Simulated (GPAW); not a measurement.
## Screening of a field by bismuthene monolayer

How does bismuthene monolayer screen a perpendicular field?

Main program and level: GPAW 26.7.0; GPAW, PAW setups; layer in a repeated cell with vacuum, relaxation of atoms and in-plane cell, in the first sound run; inputs show where later runs differ.

## Step 1: The structure

The cell holds 2 atoms: 2 Bi. Its edges and angles: a = 4.340 Å, b = 4.340 Å, c = 17.740 Å, α = 90.0°, β = 90.0°, γ = 120.0°. Vacuum lies along c.

## Step 2: Relaxation

The atoms are relaxed first, since the surface dipole, and with it the work function, follows the positions of the outer layers.

run.py

```python
import json
import numpy as np
from ase import Atoms
from ase.filters import FrechetCellFilter
from ase.optimize import BFGS
from gpaw import GPAW, PW

slab = Atoms(
    ['Bi', 'Bi'],
    positions=[
        [2.17000, 1.25285, 8.00000],
        [-0.00000, 2.50570, 9.74000]],
    cell=[[4.34, 0.0, 0.0], [-2.17, 3.75855, 0.0], [0.0, 0.0, 17.74]],
    pbc=[True, True, True])

slab.calc = GPAW(mode=PW(600), xc='PBE', kpts={'size': (9, 9, 1), 'gamma': True},
                 occupations={'name': 'fermi-dirac', 'width': 0.05}, nbands='160%',
                 convergence={'density': 1e-05}, maxiter=200,
                 symmetry={'tolerance': 1e-3}, txt='slab.txt')
result = {}
# The in-plane cell is free; stress needs a cell that repeats along all three vectors
path = []
opt = BFGS(FrechetCellFilter(slab, mask=[1, 1, 0, 0, 0, 1]), maxstep=0.2)
opt.attach(lambda: path.append((slab.get_potential_energy(), slab.positions.tolist(), slab.get_forces().tolist())))
result['relaxed'] = bool(opt.run(fmax=0.02, steps=45))
result['path'] = path
result['cell'] = slab.cell.tolist()
print('in-plane lattice', slab.cell.cellpar().round(4)[[0, 1, 5]])
energy = slab.get_potential_energy()
fermi = slab.calc.get_fermi_level()
v = slab.calc.get_electrostatic_potential().mean((0, 1)) - fermi
n = slab.calc.get_pseudo_density().mean((0, 1))
L = slab.cell[2, 2]
z = np.arange(len(v)) * L / len(v)
low, high = slab.positions[:, 2].min(), slab.positions[:, 2].max()
below, above = np.interp([low - 5.8, high + 5.8], z, v)
slopes = [np.interp(x, z, np.gradient(v, z)) for x in (low - 5.8, high + 5.8)]
eps = np.array([[slab.calc.get_eigenvalues(k, s) for k in range(len(slab.calc.get_ibz_k_points()))]
                for s in range(slab.calc.get_number_of_spins())]) - fermi
top, bottom = eps[eps < 0].max(), eps[eps > 0].min()
dipole = slab.get_dipole_moment()[2]
print(f'energy {energy:.4f} eV, Fermi level {fermi:.4f} eV, dipole {dipole:.5f} e A')
print(f'potential 5.8 A off the faces, from the Fermi level: lower {below:.4f} eV, upper {above:.4f} eV')
print(f'slope of the potential there: lower {slopes[0]:.5f}, upper {slopes[1]:.5f} eV/A')
print(f'nearest levels on the mesh: {top:.4f} and {bottom:.4f} eV')
print('magnetic moment', round(slab.get_magnetic_moment(), 3))
result.update(energy=energy, fermi=fermi, dipole=dipole, below=below, above=above, slopes=slopes, edges=[top, bottom],
              z=z.tolist(), v=v.tolist(), n=n.tolist(), positions=slab.positions.tolist(),
              forces=slab.get_forces(apply_constraint=False).tolist(), moments=slab.get_magnetic_moments().tolist())
json.dump(result, open('result.json', 'w'))
```

Command:

```
$ OMP_NUM_THREADS=1 OPENBLAS_NUM_THREADS=1 python run.py
```

The program printed:

```text
Step          Energy          fmax
BFGS:    0       -9.144531        0.101682
BFGS:    1       -9.144869        0.073815
BFGS:    2       -9.145229        0.004098
in-plane lattice [  4.3333   4.3333 120.    ]
energy -9.1452 eV, Fermi level -1.4017 eV, dipole 0.00001 e A
potential 5.8 A off the faces, from the Fermi level: lower 3.8758 eV, upper 3.8758 eV
slope of the potential there: lower -0.00005, upper 0.00005 eV/A
nearest levels on the mesh: -0.3237 and 0.2882 eV
magnetic moment 0.0
```

Run time: 1.8 min. Hardware: 1 thread of Arm Neoverse V1, shared host; peak memory 0.38 GiB.

This step gave:

```
dipole along the normal                    : 1.24e-5 e·Å
levels nearest the Fermi level on the mesh : -0.3237, 0.2882 eV from the Fermi level
```

Electrostatic potential energy of an electron (without an applied field's), less the Fermi level, planar mean against z:

z (Å), electrostatic potential energy of an electron (without an applied field's), less the Fermi level, planar mean (eV) and a bar from the least value:
```
        0        3.9 ##############################
        1        3.9 ##############################
        2        3.9 ##############################
        3        3.9 ##############################
        4        3.9 ##############################
        5        3.9 ##############################
        6        3.6 ##############################
        7        0.9 #########################
        8      -13.2 
        9       -4.6 ###############
       10      -10.5 #####
       11        2.3 ###########################
       12        3.7 ##############################
       13        3.9 ##############################
       14        3.9 ##############################
       15        3.9 ##############################
       16        3.9 ##############################
       17        3.9 ##############################
```

Table of pseudo valence density, planar mean by z:

| z (Å) | pseudo valence density, planar mean (e/Å³) |
| --- | --- |
| 4 | 6.2e-5 |
| 5 | 7.1e-4 |
| 6 | 0.00852 |
| 7 | 0.104 |
| 8 | 0.886 |
| 9 | 0.296 |
| 10 | 0.648 |
| 11 | 0.0544 |
| 12 | 0.00434 |
| 13 | 3.7e-4 |
| 14 | 3.3e-5 |

The relaxation lowered the energy of the cell by 7.0e-4 eV (energies extrapolated to zero smearing; the optimiser's log prints free energies). The largest force left on a free atom is 0.0026 eV/Å.

## Step 3: The slab's potential

The work function is the vacuum plateau of the electrostatic potential less the Fermi level; a dipole layer lets the two faces have plateaus of their own.

This step: GPAW, PAW setups; slab in vacuum (GPAW 26.7.0).

run.py, as its differences from that of step 2:

```diff
@@ -3,4 +3,2 @@
 from ase import Atoms
-from ase.filters import FrechetCellFilter
-from ase.optimize import BFGS
 from gpaw import GPAW, PW
@@ -10,20 +8,13 @@
     positions=[
-        [2.17000, 1.25285, 8.00000],
-        [-0.00000, 2.50570, 9.74000]],
-    cell=[[4.34, 0.0, 0.0], [-2.17, 3.75855, 0.0], [0.0, 0.0, 17.74]],
-    pbc=[True, True, True])
+        [2.16664, 1.25091, 8.00000],
+        [-0.00000, 2.50182, 9.72956]],
+    cell=[[4.33328, -0.0, 0.0], [-2.16664, 3.75273, 0.0], [0.0, 0.0, 17.7296]],
+    pbc=[True, True, False])
 
-slab.calc = GPAW(mode=PW(600), xc='PBE', kpts={'size': (9, 9, 1), 'gamma': True},
+slab.calc = GPAW(mode=PW(400), xc='PBE', kpts={'size': (9, 9, 1), 'gamma': True},
                  occupations={'name': 'fermi-dirac', 'width': 0.05}, nbands='160%',
                  convergence={'density': 1e-05}, maxiter=200,
+                 poissonsolver={'dipolelayer': 'xy'},
                  symmetry={'tolerance': 1e-3}, txt='slab.txt')
 result = {}
-# The in-plane cell is free; stress needs a cell that repeats along all three vectors
-path = []
-opt = BFGS(FrechetCellFilter(slab, mask=[1, 1, 0, 0, 0, 1]), maxstep=0.2)
-opt.attach(lambda: path.append((slab.get_potential_energy(), slab.positions.tolist(), slab.get_forces().tolist())))
-result['relaxed'] = bool(opt.run(fmax=0.02, steps=45))
-result['path'] = path
-result['cell'] = slab.cell.tolist()
-print('in-plane lattice', slab.cell.cellpar().round(4)[[0, 1, 5]])
 energy = slab.get_potential_energy()
```

The program printed:

```text
energy -9.0549 eV, Fermi level -1.3997 eV, dipole -0.00029 e A
potential 5.8 A off the faces, from the Fermi level: lower 3.8739 eV, upper 3.8773 eV
slope of the potential there: lower -0.00007, upper 0.00007 eV/A
nearest levels on the mesh: -0.3227 and 0.2872 eV
magnetic moment 0.0
```

It took 23 s on 1 thread; peak memory 0.23 GiB.

This step gave:

```
dipole along the normal                    : -2.94e-4 e·Å
levels nearest the Fermi level on the mesh : -0.3227, 0.2872 eV from the Fermi level
upper work function                        : 3.877 eV
lower work function                        : 3.874 eV
```

The electrostatic potential energy of an electron (without an applied field's), less the Fermi level, planar mean by z:

| z (Å) | electrostatic potential energy of an electron (without an applied field's), less the Fermi level, planar mean (eV) |
| --- | --- |
| 0.0 | 3.88 |
| 0.5 | 3.87 |
| 1.0 | 3.87 |
| 1.5 | 3.87 |
| 2.0 | 3.87 |
| 2.5 | 3.87 |
| 3.0 | 3.87 |
| 3.5 | 3.87 |
| 4.0 | 3.87 |
| 4.5 | 3.87 |
| 5.0 | 3.85 |
| 5.5 | 3.80 |
| 6.0 | 3.63 |
| 6.5 | 3.01 |
| 7.0 | 0.845 |
| 7.5 | -5.88 |
| 8.0 | -13.2 |
| 8.5 | -7.21 |
| 9.0 | -4.65 |
| 9.5 | -11.6 |
| 10.0 | -10.4 |
| 10.5 | -1.46 |
| 11.0 | 2.34 |
| 11.5 | 3.44 |
| 12.0 | 3.75 |
| 12.5 | 3.84 |
| 13.0 | 3.87 |
| 13.5 | 3.87 |
| 14.0 | 3.88 |
| 14.5 | 3.88 |
| 15.0 | 3.88 |
| 15.5 | 3.88 |
| 16.0 | 3.88 |
| 16.5 | 3.88 |
| 17.0 | 3.88 |
| 17.5 | 3.88 |

The pseudo valence density, planar mean by z:

| z (Å) | pseudo valence density, planar mean (e/Å³) |
| --- | --- |
| 0.00 | 0 |
| 0.42 | 0 |
| 0.84 | 0 |
| 1.48 | 0 |
| 1.90 | 0 |
| 2.32 | 1.1e-6 |
| 2.74 | 3.0e-6 |
| 3.38 | 1.4e-5 |
| 3.80 | 3.8e-5 |
| 4.22 | 1.0e-4 |
| 4.64 | 2.9e-4 |
| 5.28 | 0.00139 |
| 5.70 | 0.00396 |
| 6.12 | 0.0114 |
| 6.54 | 0.0333 |
| 7.18 | 0.154 |
| 7.60 | 0.445 |
| 8.02 | 0.914 |
| 8.44 | 0.445 |
| 9.08 | 0.310 |
| 9.50 | 0.724 |
| 9.92 | 0.758 |
| 10.34 | 0.247 |
| 10.98 | 0.0566 |
| 11.40 | 0.0195 |
| 11.82 | 0.00673 |
| 12.24 | 0.00233 |
| 12.88 | 4.9e-4 |
| 13.30 | 1.8e-4 |
| 13.72 | 6.3e-5 |
| 14.14 | 2.3e-5 |
| 14.77 | 5.0e-6 |
| 15.20 | 1.9e-6 |
| 15.62 | 0 |
| 16.04 | 0 |
| 16.67 | 0 |
| 17.10 | 0 |
| 17.52 | 0 |

The potential is flat to 7.5e-5 eV/Å where it is read, so the vacuum is wide enough.

## Step 4: In a field

A uniform field along the normal polarises the slab; the atoms stay fixed, so this is the electronic response alone.

run.py, as its differences from that of step 3:

```diff
@@ -4,2 +4,3 @@
 from gpaw import GPAW, PW
+from gpaw.external import ConstantElectricField
 
@@ -17,2 +18,3 @@
                  poissonsolver={'dipolelayer': 'xy'},
+                 external=ConstantElectricField(-0.2, [0, 0, 1]),
                  symmetry={'tolerance': 1e-3}, txt='slab.txt')
```

The program printed:

```text
energy -9.0635 eV, Fermi level -1.4038 eV, dipole -0.08557 e A
potential 5.8 A off the faces, from the Fermi level: lower 3.4054 eV, upper 4.3578 eV
slope of the potential there: lower -0.00003, upper 0.00015 eV/A
nearest levels on the mesh: -0.3226 and 0.2870 eV
magnetic moment 0.0
```

Run time: 62 s. Hardware: 1 thread; peak memory 0.31 GiB.

This step gave:

```yaml
dipole_along_the_normal: -0.08557 e·Å
levels_nearest_the_fermi_level_on_the_mesh: -0.3226, 0.2870 eV from the Fermi level
potential_below_the_slab_the_applied_field_s_own_ramp_left_out: 3.405 eV from the Fermi level
potential_above_the_slab_the_applied_field_s_own_ramp_left_out: 4.358 eV from the Fermi level
```

Table of electrostatic potential energy of an electron (without an applied field's), less the Fermi level, planar mean by z:

| z (Å) | electrostatic potential energy of an electron (without an applied field's), less the Fermi level, planar mean (eV) |
| --- | --- |
| 0 | 3.88 |
| 1 | 3.41 |
| 2 | 3.41 |
| 3 | 3.41 |
| 4 | 3.40 |
| 5 | 3.39 |
| 6 | 3.18 |
| 7 | 0.491 |
| 8 | -13.4 |
| 9 | -4.62 |
| 10 | -10.1 |
| 11 | 2.73 |
| 12 | 4.21 |
| 13 | 4.34 |
| 14 | 4.36 |
| 15 | 4.36 |
| 16 | 4.36 |
| 17 | 4.36 |

The dipole is now -0.0856 e Å, against -2.9e-4 in the run without a field.

## Step 5: Field on

run.py, as its differences from that of step 4:

```diff
@@ -18,3 +18,3 @@
                  poissonsolver={'dipolelayer': 'xy'},
-                 external=ConstantElectricField(-0.2, [0, 0, 1]),
+                 external=ConstantElectricField(-0.1, [0, 0, 1]),
                  symmetry={'tolerance': 1e-3}, txt='slab.txt')
```

The program printed:

```text
energy -9.0571 eV, Fermi level -1.4007 eV, dipole -0.04276 e A
potential 5.8 A off the faces, from the Fermi level: lower 3.6391 eV, upper 4.1150 eV
slope of the potential there: lower -0.00005, upper 0.00010 eV/A
nearest levels on the mesh: -0.3227 and 0.2871 eV
magnetic moment 0.0
```

Run time: 66 s. Hardware: 1 thread; peak memory 0.31 GiB.

Numbers from this step:

| Property | Result |
| --- | --- |
| dipole along the normal | -0.04276 e·Å |
| levels nearest the Fermi level on the mesh | -0.3227, 0.2871 eV from the Fermi level |
| potential below the slab, the applied field's own ramp left out | 3.639 eV from the Fermi level |
| potential above the slab, the applied field's own ramp left out | 4.115 eV from the Fermi level |

Table of electrostatic potential energy of an electron (without an applied field's), less the Fermi level, planar mean by z:

| z (Å) | electrostatic potential energy of an electron (without an applied field's), less the Fermi level, planar mean (eV) |
| --- | --- |
| 0.0 | 3.88 |
| 0.5 | 3.64 |
| 1.0 | 3.64 |
| 1.5 | 3.64 |
| 2.0 | 3.64 |
| 2.5 | 3.64 |
| 3.0 | 3.64 |
| 3.5 | 3.64 |
| 4.0 | 3.64 |
| 4.5 | 3.63 |
| 5.0 | 3.62 |
| 5.5 | 3.57 |
| 6.0 | 3.40 |
| 6.5 | 2.80 |
| 7.0 | 0.669 |
| 7.5 | -6.01 |
| 8.0 | -13.3 |
| 8.5 | -7.24 |
| 9.0 | -4.64 |
| 9.5 | -11.5 |
| 10.0 | -10.3 |
| 10.5 | -1.30 |
| 11.0 | 2.54 |
| 11.5 | 3.66 |
| 12.0 | 3.98 |
| 12.5 | 4.07 |
| 13.0 | 4.10 |
| 13.5 | 4.11 |
| 14.0 | 4.11 |
| 14.5 | 4.11 |
| 15.0 | 4.11 |
| 15.5 | 4.12 |
| 16.0 | 4.12 |
| 16.5 | 4.12 |
| 17.0 | 4.12 |
| 17.5 | 4.03 |

The dipole is now -0.0428 e Å, against -2.9e-4 in the run without a field.

## Step 6: In a field

run.py, as its differences from that of step 5:

```diff
@@ -18,3 +18,3 @@
                  poissonsolver={'dipolelayer': 'xy'},
-                 external=ConstantElectricField(-0.1, [0, 0, 1]),
+                 external=ConstantElectricField(-0.05, [0, 0, 1]),
                  symmetry={'tolerance': 1e-3}, txt='slab.txt')
```

The program printed:

```text
energy -9.0555 eV, Fermi level -1.3999 eV, dipole -0.02138 e A
potential 5.8 A off the faces, from the Fermi level: lower 3.7570 eV, upper 3.9949 eV
slope of the potential there: lower -0.00006, upper 0.00009 eV/A
nearest levels on the mesh: -0.3227 and 0.2872 eV
magnetic moment 0.0
```

It took 66 s on 1 thread; peak memory 0.31 GiB.

## Step 7: In a field

run.py, as its differences from that of step 6:

```diff
@@ -18,3 +18,3 @@
                  poissonsolver={'dipolelayer': 'xy'},
-                 external=ConstantElectricField(-0.05, [0, 0, 1]),
+                 external=ConstantElectricField(0.05, [0, 0, 1]),
                  symmetry={'tolerance': 1e-3}, txt='slab.txt')
```

The program printed:

```text
energy -9.0555 eV, Fermi level -1.3999 eV, dipole 0.02138 e A
potential 5.8 A off the faces, from the Fermi level: lower 3.9949 eV, upper 3.7570 eV
slope of the potential there: lower -0.00009, upper 0.00006 eV/A
nearest levels on the mesh: -0.3227 and 0.2872 eV
magnetic moment 0.0
```

Wall time 67 s (1 thread); peak memory 0.31 GiB.

## Step 8: Field on

run.py, as its differences from that of step 7:

```diff
@@ -18,3 +18,3 @@
                  poissonsolver={'dipolelayer': 'xy'},
-                 external=ConstantElectricField(0.05, [0, 0, 1]),
+                 external=ConstantElectricField(0.1, [0, 0, 1]),
                  symmetry={'tolerance': 1e-3}, txt='slab.txt')
```

The program printed:

```text
energy -9.0571 eV, Fermi level -1.4007 eV, dipole 0.04276 e A
potential 5.8 A off the faces, from the Fermi level: lower 4.1150 eV, upper 3.6391 eV
slope of the potential there: lower -0.00010, upper 0.00005 eV/A
nearest levels on the mesh: -0.3227 and 0.2871 eV
magnetic moment 0.0
```

Run time: 67 s. Hardware: 1 thread; peak memory 0.31 GiB.

The electrostatic potential energy of an electron (without an applied field's), less the Fermi level, planar mean by z:

z (Å), electrostatic potential energy of an electron (without an applied field's), less the Fermi level, planar mean (eV) and a bar from the least value:
```
        0        3.9 ##############################
        1        4.1 ##############################
        2        4.1 ##############################
        3        4.1 ##############################
        4        4.1 ##############################
        5        4.1 ##############################
        6        3.9 ##############################
        7        1.0 #########################
        8      -13.1 
        9       -4.7 ###############
       10      -10.5 #####
       11        2.1 ###########################
       12        3.5 #############################
       13        3.6 #############################
       14        3.6 #############################
       15        3.6 #############################
       16        3.6 #############################
       17        3.6 #############################
```

The dipole is now 0.0428 e Å, against -2.9e-4 in the run without a field.

[end of part 1 of 2]

[Logs are printed without paths, hosts, clocks, repeated set-up lines and the standing remarks that a program may print on its own settings, such as how far it seeks lower states.]

[Hosts, paths, dates, database ids (printed as entryN), source tags and the programs' standing remarks are cut or masked in the printed files.]
